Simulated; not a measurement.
## VBr3 monolayer: dipole of the cell against applied field, fitted and tested on a withheld row

System: VBr3 monolayer, 6 Br and 2 V in the cell. Cell as run: a = 6.470, b = 6.470, c = 20.925 Å, angles 90.0, 90.0, 120.0°, 8 atoms. From the study “VBr3 monolayer in a perpendicular field”.

Method: plane-wave DFT, PBE+U-D3(BJ), built-in PAW; response to a field along the normal, atoms held. The program's warnings: stability check not made and xc potential rough in thin density. Semilocal functionals give gaps that are too small, and excitons are not included. Spin-orbit coupling is left out.

Computed values, one withheld:

| applied field (V/Å) | dipole of the cell (e·Å) |
| --- | --- |
| -0.25 | -0.2289 |
| -0.03 | -0.0275 |
| 0 | 0.0000 |
| 0.03 | 0.0275 |
| 0.15 | 0.1373 |
| 0.25 | ? |

**Question.** What dipole of the cell should the row at applied field = 0.25 V/Å hold? Fit a suitable law to the other rows.

**Law.** In a weak field the induced dipole is proportional to the field, so the points should lie on a straight line whose intercept is the permanent dipole. In symbols, p = c0 + c1 F, with dipole of the cell in e·Å.

**Fit.** Least squares on 5 rows: the means are -0.02 for F and -0.01832 for the value; the sums about the means are Sxx = 0.0848 and Sxy = 0.077638. So c1 = Sxy/Sxx = 0.915542 and c0 = -0.01832 − c1 × (-0.02) = -9.1509e-6.

| applied field (V/Å) | computed | fit | computed − fit |
| --- | --- | --- | --- |
| -0.25 | -0.2289 | -0.22889 | -0.00001 |
| -0.03 | -0.0275 | -0.02748 | -0.00002 |
| 0 | 0.0000 | -0.00001 | 0.00001 |
| 0.03 | 0.0275 | 0.02746 | 0.00004 |
| 0.15 | 0.1373 | 0.13732 | -0.00002 |

The slope, 0.916 e Å²/V, is the response of the cell; times 14.40 eV Å it is a polarisability volume α of 13.2 Å³. Over the cell's area of 36.25 Å², 4πα/A = 4.57 Å, which in a slab model is d (1 − 1/ε).

**Prediction.** At applied field = 0.25 V/Å the law predicts 0.22888 e·Å. The computed value is 0.2289 e·Å, within one unit of its last digit of the prediction. The row lies beyond the fitted rows, so this is an extrapolation. The miss is of the size of the rounding of the printed values.

Wall times in the study that this comes from, which may hold more runs than are used here (PBE+U-D3(BJ), spin-polarised, VBr3, 8 atoms, k-mesh 12×12×1, cutoff 420 eV), all on 4 threads of Arm Neoverse V1, shared host:

| run | runs | wall time |
| --- | --- | --- |
| SCF, bands and DOS | 2 | 7.2 to 8.1 min each |
| SCF and bands | 4 | 7.6 to 7.7 min each |

[Hosts, paths, dates, database ids (printed as entryN), source tags and the programs' standing remarks are cut or masked in the printed files.]

[Maps of the electrostatic potential energy from the program leave out the sawtooth potential of an applied field or a dipole correction, so their vacuum need not be flat; planar profiles and work functions include it.]
